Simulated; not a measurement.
# GaAs monolayer: optical mode 1 A1 against strain, fitted and tested on a withheld row

System: GaAs monolayer, 1 Ga and 1 As in the cell. From the study “GaAs monolayer: modes against biaxial strain in the plane of the sheet”.

Method: DFT PBEsol, scalar-relativistic, plane waves, PAW; PAW set soft_1. Settings shared by all rows: cutoff 420 eV, 9×9×1 k-mesh. These are harmonic frequencies at zero temperature: anharmonic shifts, linewidths and thermal expansion are left out. The starting cell was built on a prototype and not taken from a measurement. The PAW files were made for PBE; the program adapts parts of them to the functional of the run, but their partial waves stay those of PBE, an approximation that was not tested in this session. Only the zone centre was solved, so an instability at another wavevector cannot show here. In a sheet the LO-TO splitting vanishes at the zone centre, so no such term is missing here.

Optical modes are counted from below at rest and tracked from member to member by their patterns, and modes that stay within 0.3 cm⁻¹ of each other stand once; labels, where given, are those at rest; the cell is clamped and the atoms are relaxed.

The table, with one value held back:

```csv
strain (%),optical mode 1 A1 (cm⁻¹)
-3,158.33
-2,151.27
-1,145.00
0,139.66
1,135.25
2,131.66
3,128.98
4,?
5,126.24
```

Q: Choose a law, fit it, and give the withheld optical mode 1 A1 (strain = 4 %).

**Law.** A mode that keeps its pattern shifts smoothly with strain, linearly at first; a cubic holds the slope and its change. In symbols, ω = c0 + c1 x + c2 x² + c3 x³, x in %, with optical mode 1 A1 in cm⁻¹.

**Fit.** Least squares on 8 rows gives c0 = 139.682, c1 = -4.892, c2 = 0.44206 and c3 = -2.5385e-4.

```csv
strain (%),computed,fit,computed − fit
-3,158.33,158.343,-0.013
-2,151.27,151.236,0.034
-1,145.00,145.016,-0.016
0,139.66,139.682,-0.022
1,135.25,135.232,0.018
2,131.66,131.664,-0.004
3,128.98,128.978,0.002
5,126.24,126.242,-0.002
```

At zero strain the mode shifts by -4.89 cm⁻¹, or -3.5 %, for each percent of strain.

**Prediction.** At strain = 4 % the law predicts 127.171 cm⁻¹. The computed value is 127.21 cm⁻¹, 0.039 above the prediction (under 0.1 % of it). The row lies between fitted rows, so this is an interpolation. The miss is 2.3 times the rms residual of the fit, 0.017.

Wall times in the study that this comes from, which may hold more runs than are used here (PBEsol, GaAs, 2 atoms, k-mesh 9×9×1, cutoff 420 eV), all on 4 threads of Arm Neoverse V1, shared host:

| run | runs | wall time |
| --- | --- | --- |
| cell relaxation | 2 | 8.8 to 13 s each |
| DFPT phonons | 9 | 22 to 26 s each |
| relaxation of atoms | 8 | 8.4 to 11 s each |

[Logs are printed without paths, hosts, clocks, repeated set-up lines and the standing remarks that a program may print on its own settings, such as how far it seeks lower states.]

[Hosts, paths, dates, database ids (printed as entryN), source tags and the programs' standing remarks are cut or masked in the printed files.]
